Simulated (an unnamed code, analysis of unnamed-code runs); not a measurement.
**AlN (F-43m):V_Al (0), patterns of moments**

Aim: which arrangement of moments on the neighbours of V_Al in AlN (F-43m) lies lowest at charge 0? Model: a cell of 54 host atoms with 1 Al taken out, one relaxed structure.

Method: plane-wave PAW DFT, PBE; single point of a defect supercell from a chosen pattern of moments, total moment held; PAW set soft_1, in the unnamed code.

## (1) Set-up

The cell holds 53 atoms: 26 Al and 27 N. Its edges and angles: a = 9.339 Å, b = 9.339 Å, c = 9.339 Å, α = 60.0°, β = 60.0°, γ = 60.0°. It derives from AlN (space group F-43m). Nearest the centre at fractional (0.333, 0.667, 0.667): N30 at 2.15 Å, N18 at 2.15 Å, N35 at 2.15 Å, N34 at 2.16 Å, Al25 at 3.12 Å, Al13 at 3.12 Å, Al29 at 3.12 Å, Al31 at 3.12 Å.

As a file:

```xyz
53
Lattice="0.0000 6.6037 6.6037 6.6037 0.0000 6.6037 6.6037 6.6037 0.0000" Properties=species:S:1:pos:R:3 pbc="T T T"
Al   -0.0022   -0.0007    0.0014
N     1.1005    1.0998    1.1019
Al    2.2010    2.2026    0.0015
N     3.3056    3.2987    1.1060
Al    4.4099    4.3941    0.0237
N     5.5052    5.4986    1.1059
Al    2.2011   -0.0007    2.2046
N     3.3055    1.1037    3.3009
Al    4.4030    2.2011    2.2033
N     5.5029    3.3012    3.3032
Al    6.6028    4.4011    2.2034
N     7.7002    5.4986    3.3009
Al    4.4099    0.0213    4.3962
N     5.5052    1.1037    5.5006
Al    6.6028    2.2012    4.4031
N     7.7002    3.2987    5.5006
Al    8.7824    4.3942    4.3963
N    10.0485    5.3592    5.3615
Al    0.0000    2.2003    2.2023
N     1.0996    3.3011    3.3033
Al    2.2233    4.3941    2.2104
N     3.3054    5.4986    3.3057
Al    4.4099    6.5807    2.2104
N     5.5029    7.7046    3.3033
Al    2.2232    2.2081    4.3962
N     3.3054    3.3036    5.5006
Al    4.4030    4.4010    4.4031
N     5.5004    5.4986    5.5005
Al    6.5958    6.5809    4.3963
N     7.5611    7.8467    5.3615
Al    4.4098    2.2081    6.5825
N     5.5028    3.3011    7.7065
Al    6.5958    4.3941    6.5826
N     7.5611    5.3590    7.8487
N    10.0486    7.8469    7.8489
Al   -0.0001    4.4020    4.4042
N     1.1004    5.5026    5.5047
Al    2.2009    6.6031    4.4021
N     3.3014    7.7036    5.5046
Al    4.4019    8.8041    4.4041
N     5.5029    9.9048    5.5038
Al    2.2009    4.3999    6.6052
N     3.3015    5.5026    7.7056
Al    4.4042    6.6031    6.6051
N     5.5005    7.7074    7.7096
Al    6.5960    8.8118    6.6274
N     7.7002    9.9074    7.7096
Al    4.4019    4.4021    8.8061
N     5.5029    5.5015    9.9069
Al    6.5960    6.6251    8.8138
N     7.7003    7.7074    9.9094
Al    8.7823    8.8119    8.8140
N     9.9061    9.9050    9.9070
```

The cell's shortest repeat is 9.3 Å.

## (2) The first start

Dangling bonds can carry their moments parallel or opposed, and an SCF tends to stay where it starts, so several patterns are tried without symmetry.

Starting moments of +1, −1 or 0 μB sit on N30, N18, N35 and N34; their sum is held.

The input, signs.q0_M3.pbe.0/input.yaml:

```yaml
crystal:
  lattice:
    - [0.0, 6.60374937, 6.60374937]
    - [6.60374937, 0.0, 6.60374937]
    - [6.60374937, 6.60374937, 0.0]
  atoms:
    - { symbol: Al, position: [0.00022332838, -7.63884e-06, -0.0003241471] }
    - { symbol: "N", position: [0.08338047368, 0.08347819547, 0.08316802747] }
    - { symbol: Al, position: [0.00023022123, -5.51375e-06, 0.33330196546] }
    - { symbol: "N", position: [0.08322043169, 0.08425305091, 0.41630356908] }
    - { symbol: Al, position: [0.00059570373, 0.00299069675, 0.66479914818] }
    - { symbol: "N", position: [0.08323204048, 0.08423587218, 0.74941892351] }
    - { symbol: Al, position: [0.00021557627, 0.33362170658, -0.00031759017] }
    - { symbol: "N", position: [0.08321440705, 0.41663114213, 0.08392499688] }
    - { symbol: Al, position: [0.00010790418, 0.33353747511, 0.33320720036] }
    - { symbol: "N", position: [0.08339779191, 0.41680335193, 0.41649250163] }
    - { symbol: Al, position: [0.00013656316, 0.33352886087, 0.66632441545] }
    - { symbol: "N", position: [0.08322785629, 0.41661978544, 0.74941990223] }
    - { symbol: Al, position: [0.00057389654, 0.66513256246, 0.00265864727] }
    - { symbol: "N", position: [0.08321911061, 0.74973481893, 0.0839146548] }
    - { symbol: Al, position: [0.00012119041, 0.66664030378, 0.33321179201] }
    - { symbol: "N", position: [0.08321557097, 0.74973182392, 0.41630753863] }
    - { symbol: Al, position: [0.00060644034, 0.66511391068, 0.66480355646] }
    - { symbol: "N", position: [0.05088976234, 0.76099408539, 0.76064521249], spin: 0.0 }
    - { symbol: Al, position: [0.33333864438, 0.00014807227, -0.0001448199] }
    - { symbol: "N", position: [0.41679728199, 0.08341790528, 0.08308698447] }
    - { symbol: Al, position: [0.33171789961, 0.00299366256, 0.33367366312] }
    - { symbol: "N", position: [0.41634519016, 0.08423569547, 0.41630221864] }
    - { symbol: Al, position: [0.33172372293, 0.00299584453, 0.66479177049] }
    - { symbol: "N", position: [0.41680679384, 0.08340570108, 0.74988930709] }
    - { symbol: Al, position: [0.33171531329, 0.33400422379, 0.00265490336] }
    - { symbol: "N", position: [0.41634084167, 0.41661209929, 0.083924256] }
    - { symbol: Al, position: [0.33323172, 0.33352873599, 0.33321249895] }
    - { symbol: "N", position: [0.41633242739, 0.41660866187, 0.4163097982] }
    - { symbol: Al, position: [0.33172824675, 0.33399879772, 0.66480489279] }
    - { symbol: "N", position: [0.42756467969, 0.38432272709, 0.76065474219], spin: 1.0 }
    - { symbol: Al, position: [0.33169677814, 0.66509100385, 0.00267818718] }
    - { symbol: "N", position: [0.41679115317, 0.7501927067, 0.08308864172] }
    - { symbol: Al, position: [0.33170225328, 0.66510089191, 0.33369840417] }
    - { symbol: "N", position: [0.42753505636, 0.76099353663, 0.38396991972], spin: -1.0 }
    - { symbol: "N", position: [0.42758192292, 0.76097620097, 0.76067339333], spin: 1.0 }
    - { symbol: Al, position: [0.66676319119, 0.00015553028, -0.00016524348] }
    - { symbol: "N", position: [0.75009387948, 0.08347721803, 0.08315813255] }
    - { symbol: Al, position: [0.66661035635, -4.74928e-06, 0.33329242375] }
    - { symbol: "N", position: [0.75009089718, 0.08347279988, 0.41646233294] }
    - { symbol: Al, position: [0.66677030732, 0.0001443003, 0.66642682789] }
    - { symbol: "N", position: [0.7500051284, 0.08342394986, 0.74987741] }
    - { symbol: Al, position: [0.66660200633, 0.33361215607, -0.00032854006] }
    - { symbol: "N", position: [0.75007722287, 0.41677157042, 0.08316958435] }
    - { symbol: Al, position: [0.66659689893, 0.33361061934, 0.33331085352] }
    - { symbol: "N", position: [0.75082043654, 0.41663221348, 0.41630829062] }
    - { symbol: Al, position: [0.66955968795, 0.33401876931, 0.66480543216] }
    - { symbol: "N", position: [0.75084677557, 0.4166156715, 0.74942202324] }
    - { symbol: Al, position: [0.66676104144, 0.66674167167, -0.00016200272] }
    - { symbol: "N", position: [0.74999273102, 0.75020314104, 0.08309920584] }
    - { symbol: Al, position: [0.66953282977, 0.66513248066, 0.33370103051] }
    - { symbol: "N", position: [0.75082269723, 0.74974439796, 0.4163015059] }
    - { symbol: Al, position: [0.66958796457, 0.66510857288, 0.6647941088] }
    - { symbol: "N", position: [0.75001975911, 0.75019306999, 0.7498804667] }
  host:
    repeats: [3, 3, 3]
    atoms:
      - { symbol: Al, position: [0.0, 0.0, 0.0] }
      - { symbol: "N", position: [0.25, 0.25, 0.25] }
  symmetry: { detect: false }
basis:
  ecutwfc: 420
  xc_grid: 2
hamiltonian:
  xc: pbe
  pseudopotentials: { kind: paw, paw: { folder: soft_1 } }
kpoints:
  mp_grid: { grid: [1, 1, 1] }
magnetization:
  spin_polarized: true
  initial_magnetization: 1
  spin_locking: { lock_magnetization: hard }
scf:
  occupations: { method: fermi_dirac, width: 0.01 }
  max_iter: 80
  lower_state_search: "off"
output:
  forces: true
```

Started as:

```sh
> dft run input.yaml --threads 4 --pin off --max-ram 7536MiB --backend cpu --events-out ev --progress --plain --runs-dir out
```

Numbers of over 12 decimals in the logs are rounded to 6 here.

Log:

```text
[... repeated set-up lines and file paths are left out, and long positions are rounded to six places ...]
Engine: dft, aarch64-unknown-linux-gnu
Pseudopotentials: kind: paw
Pseudopotential: Al, paw, valence charge 3, recommended cutoff 420 eV (normal), soft_1/Al.paw
Pseudopotential: N, paw, valence charge 5, recommended cutoff 420 eV (normal), soft_1/N.paw
Functional definition: PBE
  parameter kappa = 0.804
  parameter beta = 0.066725
  exchange = pbe_x(kappa = kappa, mu = beta*pi^2/3)
  correlation = pbe_c(beta = beta)
Crystal: 53 atoms, lattice volume = 575.972 Å³
Basis set: ecut = 420 eV, 11191 PW (Γ), exchange–correlation on 128×128×128 points (8 copies of the dense FFT grid, shifted against one another)
Bands: 160, of which v1, the nominal top of the filled ones, is band 107 counted from 1 (106 counted from 0)
Symmetry: 1 space group operations
k-points: 1
Non-local potential: Al, projectors of the file, l = 0: 2, l = 1: 2, l = 2: 1
Non-local potential: N, projectors of the file, l = 0: 2, l = 1: 2, l = 2: 1
PAW form: soft (Blöchl's): semilocal exchange-correlation on the pseudo side does not see the compensation charge
PAW one-centre angular grid: Al, 110 points (default); XC on 64 Gauss nodes
PAW one-centre angular grid: N, 110 points (default); XC on 64 Gauss nodes
Initial density: superposition of atomic densities (chi_scale 0.1, normalization cell, long waves kept (reshape's long-wave potential 0.09 eV rms))
Starting moments: Σ|m| = 3 μB on 3 of 53 sites
Initial wavefunctions: pseudopotential atomic-orbital guess
Functional: x = pbe(κ = 0.804, μ = 0.219515), c = pbe(β = 0.066725)
SCF iter   1: F=—  HF=-24441.280788 eV  |F-HF|=—  |Δ(HF+E_count)|=         —  Δρ=6.96e-2 (↑6.92e-2 ↓6.96e-2)  dr2=1.32e2  dr2_m=6.85e-1  M=1.000 μB ∫|m|=2.807 μB  β_m=0.30  ethr=3.10e-3  ⟨swp⟩=6.0  Hψ=1360  notcnv=0  defer=42
preconditioner: auto → Resta (q_TF=auto, 2.311 Å⁻¹)  ε∞=3.7  [insulator: Δε(μ)=0.520 eV  Ē_g=13.843 eV  σ=0.010 eV  W_gap=1.00  n_scr=112 (ndim 8)  ℏωp=22.6 eV  f_vac=0.000  D(μ)=0.00/eV (n_scr^D=0)  ε∞_Penn≈3.7]
spin=Collinear: Resta preconditioning applied to the charge; magnetization (m = ρ↑ − ρ↓) channel mixes plain (no charge-response kernel on spin).
SCF iter   2: F=—  HF=-24411.512165 eV  |F-HF|=—  |Δ(HF+E_count)|=    2.98e1  Δρ=3.56e-2 (↑3.45e-2 ↓3.56e-2)  dr2=3.38e1  dr2_m=3.32e-1  M=1.000 μB ∫|m|=2.273 μB  β_m=0.30  ethr=3.10e-3  ⟨swp⟩=3.0  Hψ=614  notcnv=0  defer=90
SCF iter   3: F=—  HF=-24404.209542 eV  |F-HF|=—  |Δ(HF+E_count)|=    7.30e0  Δρ=2.36e-2 (↑2.16e-2 ↓2.36e-2)  dr2=1.07e1  dr2_m=1.79e-1  M=1.000 μB ∫|m|=2.384 μB  β_m=0.30  ethr=3.10e-3  ⟨swp⟩=3.0  Hψ=475  notcnv=0  defer=90
SCF iter   4: F=—  HF=-24403.083503 eV  |F-HF|=—  |Δ(HF+E_count)|=    1.13e0  Δρ=1.52e-2 (↑1.52e-2 ↓1.48e-2)  dr2=2.66e0  dr2_m=1.30e-1  M=1.000 μB ∫|m|=2.673 μB  β_m=1.00  ethr=3.10e-3  ⟨swp⟩=2.0  Hψ=372  notcnv=0  defer=90
SCF iter   5: F=—  HF=-24403.331041 eV  |F-HF|=—  |Δ(HF+E_count)|=   2.48e-1  Δρ=1.35e-2 (↑1.35e-2 ↓1.18e-2)  dr2=5.56e0  dr2_m=8.29e-2  M=1.000 μB ∫|m|=2.144 μB  β_m=0.30  ethr=1.25e-3  ⟨swp⟩=2.5  Hψ=409  notcnv=0  defer=90
SCF iter   6: F=—  HF=-24402.971054 eV  |F-HF|=—  |Δ(HF+E_count)|=   3.60e-1  Δρ=3.72e-3 (↑2.21e-3 ↓3.72e-3)  dr2=8.53e-2  dr2_m=2.93e-2  M=1.000 μB ∫|m|=2.693 μB  β_m=0.30  ethr=1.25e-3  ⟨swp⟩=2.0  Hψ=373  notcnv=0  defer=90
SCF iter   7: F=—  HF=-24402.993796 eV  |F-HF|=—  |Δ(HF+E_count)|=   2.27e-2  Δρ=2.30e-3 (↑2.30e-3 ↓2.24e-3)  dr2=9.92e-3  dr2_m=2.27e-2  M=1.000 μB ∫|m|=2.740 μB  β_m=0.30  ethr=4.00e-5  ⟨swp⟩=2.0  Hψ=411  notcnv=0  defer=90
SCF iter   8: F=—  HF=-24403.009945 eV  |F-HF|=—  |Δ(HF+E_count)|=   1.61e-2  Δρ=2.28e-3 (↑2.28e-3 ↓1.60e-3)  dr2=8.93e-3  dr2_m=1.85e-2  M=1.000 μB ∫|m|=2.771 μB  β_m=0.30  ethr=4.66e-6  ⟨swp⟩=2.0  Hψ=411  notcnv=0  defer=90
[...]
SCF iter  11: F=—  HF=-24403.042530 eV  |F-HF|=—  |Δ(HF+E_count)|=   1.47e-2  Δρ=1.82e-3 (↑6.57e-4 ↓1.82e-3)  dr2=1.75e-2  dr2_m=7.70e-3  M=1.000 μB ∫|m|=2.835 μB  β_m=0.38  ethr=6.96e-7  ⟨swp⟩=3.0  Hψ=463  notcnv=0  defer=90
SCF iter  12: F=—  HF=-24403.049404 eV  |F-HF|=—  |Δ(HF+E_count)|=   6.87e-3  Δρ=7.32e-4 (↑4.54e-4 ↓7.32e-4)  dr2=2.24e-3  dr2_m=1.65e-3  M=1.000 μB ∫|m|=2.865 μB  β_m=0.75  ethr=6.96e-7  ⟨swp⟩=3.0  Hψ=615  notcnv=0  defer=90
SCF iter  13: F=—  HF=-24403.051501 eV  |F-HF|=—  |Δ(HF+E_count)|=   2.10e-3  Δρ=4.04e-4 (↑1.83e-4 ↓4.04e-4)  dr2=2.10e-3  dr2_m=2.41e-4  M=1.000 μB ∫|m|=2.876 μB  β_m=0.73  ethr=6.96e-7  ⟨swp⟩=3.0  Hψ=452  notcnv=0  defer=90
SCF iter  14: F=—  HF=-24403.051377 eV  |F-HF|=—  |Δ(HF+E_count)|=   1.24e-4  Δρ=1.04e-4 (↑1.04e-4 ↓8.51e-5)  dr2=5.79e-5  dr2_m=3.70e-5  M=1.000 μB ∫|m|=2.871 μB  β_m=0.80  ethr=6.96e-7  ⟨swp⟩=2.0  Hψ=421  notcnv=0  defer=90
SCF iter  15: F=—  HF=-24403.051953 eV  |F-HF|=—  |Δ(HF+E_count)|=   5.76e-4  Δρ=2.95e-5 (↑2.15e-5 ↓2.95e-5)  dr2=1.30e-5  dr2_m=1.03e-6  M=1.000 μB ∫|m|=2.873 μB  β_m=0.78  ethr=2.72e-8  ⟨swp⟩=2.5  Hψ=532  notcnv=0  defer=90
SCF iter  16: F=—  HF=-24403.051953 eV  |F-HF|=—  |Δ(HF+E_count)|=   4.98e-7  Δρ=1.76e-5 (↑1.76e-5 ↓1.09e-5)  dr2=3.74e-6  dr2_m=5.28e-7  M=1.000 μB ∫|m|=2.872 μB  β_m=0.73  ethr=6.11e-9  ⟨swp⟩=2.0  Hψ=421  notcnv=0  defer=90
SCF iter  17: F=—  HF=-24403.051953 eV  |F-HF|=—  |Δ(HF+E_count)|=   2.20e-7  Δρ=5.65e-6 (↑5.09e-6 ↓5.65e-6)  dr2=6.04e-7  dr2_m=4.15e-8  M=1.000 μB ∫|m|=2.872 μB  β_m=0.70  ethr=1.76e-9  ⟨swp⟩=2.5  Hψ=440  notcnv=0  defer=90
SCF iter  18: F=—  HF=-24403.051953 eV  |F-HF|=—  |Δ(HF+E_count)|=   2.81e-8  Δρ=3.45e-6 (↑2.81e-6 ↓3.45e-6)  dr2=2.47e-7  dr2_m=1.13e-8  M=1.000 μB ∫|m|=2.872 μB  β_m=0.64  ethr=2.84e-10  ⟨swp⟩=2.0  Hψ=396  notcnv=0  defer=90
SCF iter  19: F=-24403.051953 eV  HF=-24403.051953 eV  |F-HF|=1.43e-8  |Δ(HF+E_count)|=   1.59e-9  Δρ=1.21e-6 (↑1.14e-6 ↓1.21e-6)  dr2=3.42e-8  dr2_m=1.34e-9  M=1.000 μB ∫|m|=2.872 μB  ethr=4.69e-11  ⟨swp⟩=2.0  Hψ=932  notcnv=0
SCF 1 converged in 19 iterations: F = -24403.051953 eV  dr2 = 3.42e-8
[...]
SCF converged after 19 iterations
Stability checked in part: among states of this total moment the steps that led to this state did not find it unstable. No probe was made; neither looks for a lower state of another moment (fixed_total_moment; see scf.lower_state_search)
Magnetization: 1.0000 μB (107.0000 up, 106.0000 down)
Absolute magnetization: 2.8781 μB (∫|ρ↑−ρ↓|, with the PAW one-centre terms)
Spin contamination: 1.0114 ħ² per cell (⟨S²⟩ above its minimum at these occupations)
Per-site moments (μB) at R_I (Å): [(5.11728060967505e-5, 0.786772), (-5.933144191456913e-5, 0.786233), (-2.5135531763197246e-5, 0.786786), [... 50 left out ...]
Free energy (F): -24403.051953 eV
Harris-Foulkes:  -24403.051953 eV  (|F-HF|=1.43e-8)
Internal energy: -24403.051953 eV  (E = F + TS)
E sigma→0 (E₀):  -24403.051953 eV
Fermi energy:    7.254863 (↑ 7.174221, ↓ 7.372754) eV
--- Per-component energies (eV) ---
  E_band       = 310.236227
  E_kinetic    = 4192.633872
  E_local      = -5944.049857  (includes V_loc(G=0)·N_el)
  E_nonlocal   = 1190.380446
  E_hartree    = 2180.401379
  E_xc         = -2625.236680
  E_vxc        = -2844.003933  (∫ρ·V_xc dr)
  E_paw        = -15671.588719  (= ΣΔE_a)
  E_vpaw       = -645.550573  (= ΣTr[D̂ρ^β])
  E_aug_tail   = 0.023085  (compensation charges beyond the density's cutoff)
  E_ewald      = -7725.615479
  E_smearing   = -0.000000  (= −TS)
  E_closure    = 0.000000  (closes the sum)
  Σ components = -24403.051953   (vs F -24403.051953, Δ=0.00e0)
--- Forces (eV/Å), atoms counted from 1 ---
  atom   1  Al    -0.02565556    -0.00449308     0.00465066
  atom   2  N      0.00530093     0.01225933    -0.00449836
  [... 10 atoms left out ...]
  atom  13  Al    -0.06144654    -0.07820956     0.06235437
  [... 3 atoms left out ...]
  atom  17  Al     0.06968973     0.09712801     0.03708206
  atom  18  N     -0.01793920    -0.01768121     0.01606036
  [... 6 atoms left out ...]
  atom  25  Al    -0.07877194    -0.06055975     0.06134096
  [... 3 atoms left out ...]
  atom  29  Al     0.09768045     0.06971350     0.03607821
  atom  30  N     -0.01896365    -0.01852638     0.01710729
  atom  31  Al    -0.06072635    -0.06085740     0.08420346
  [... 2 atoms left out ...]
  atom  34  N     -0.08287190    -0.08112072     0.08259201
  atom  35  N     -0.01804075    -0.01861723     0.01860166
  [... 10 atoms left out ...]
  atom  46  Al     0.09636923    -0.03513566    -0.06894701
  [... 7 atoms left out ...]
  max |Σ_I F_I| component: 8.08e-5 eV/Å
```

The job ended after 7.3 s (4 threads of Arm Neoverse V2, shared host; peak memory 0.82 GiB; 28 s of CPU time).

Forces of up to 0.26 eV/Å remain, so this geometry is not at rest at this level.

## (3) All starts

The runs differ in the starting moments and the total held.

```
functional     start  total (μB)  E = F + TS over the lowest (eV)   N30   N18    N35    N34  ∫|m| (μB)
       PBE  1 0 1 -1           1                            0.226  0.37  0.37   0.37  -0.48       2.88
       PBE  1 1 -1 0           1                            0.226  0.37  0.37  -0.48   0.37       2.88
       PBE   0 1 0 0           1                            0.226  0.37  0.37  -0.48   0.37       2.88
       PBE   0 1 1 1           3                            0.000  0.45  0.45   0.45   0.45       3.26
       PBE   1 0 0 0           1                            0.226  0.37  0.37  -0.48   0.37       2.88
       PBE   1 1 1 0           3                            0.000  0.45  0.45   0.45   0.45       3.26
```

## (4) Outcome

| Property | Result |
| --- | --- |
| lowest total moment (PBE) | 3 μB |
| next total moment (PBE) | 1 μB, 0.226 eV higher |

Under PBE the 6 starts end in 2 distinct energies; a total of 3 μB lies lowest, 0.226 eV under 1 μB. In the lowest state the spheres of these neighbours hold 1.80 of the 3 μB. All runs stand on the structure relaxed at a total moment of 3 μB, which favours that state; relaxing each could change the order of states within some tenths of an eV. What this leaves open: sampling at the zone centre alone can move energies of charged and open-shell states by tenths of an eV or more in cells of this size; PBE makes the gap too small and tends to spread out bound carriers; force components of up to 0.18 eV/Å remain in a run at the final settings.

[Logs are printed without paths, hosts, clocks, repeated set-up lines and the standing remarks that a program may print on its own settings, such as how far it seeks lower states.]

[Hosts, paths, dates, database ids (printed as entryN), source tags and the programs' standing remarks are cut or masked in the printed files.]

[For some hosts the program warned that the k-mesh of the response run may be too coarse for force constants and the static dielectric constant; such warnings are not shown here.]
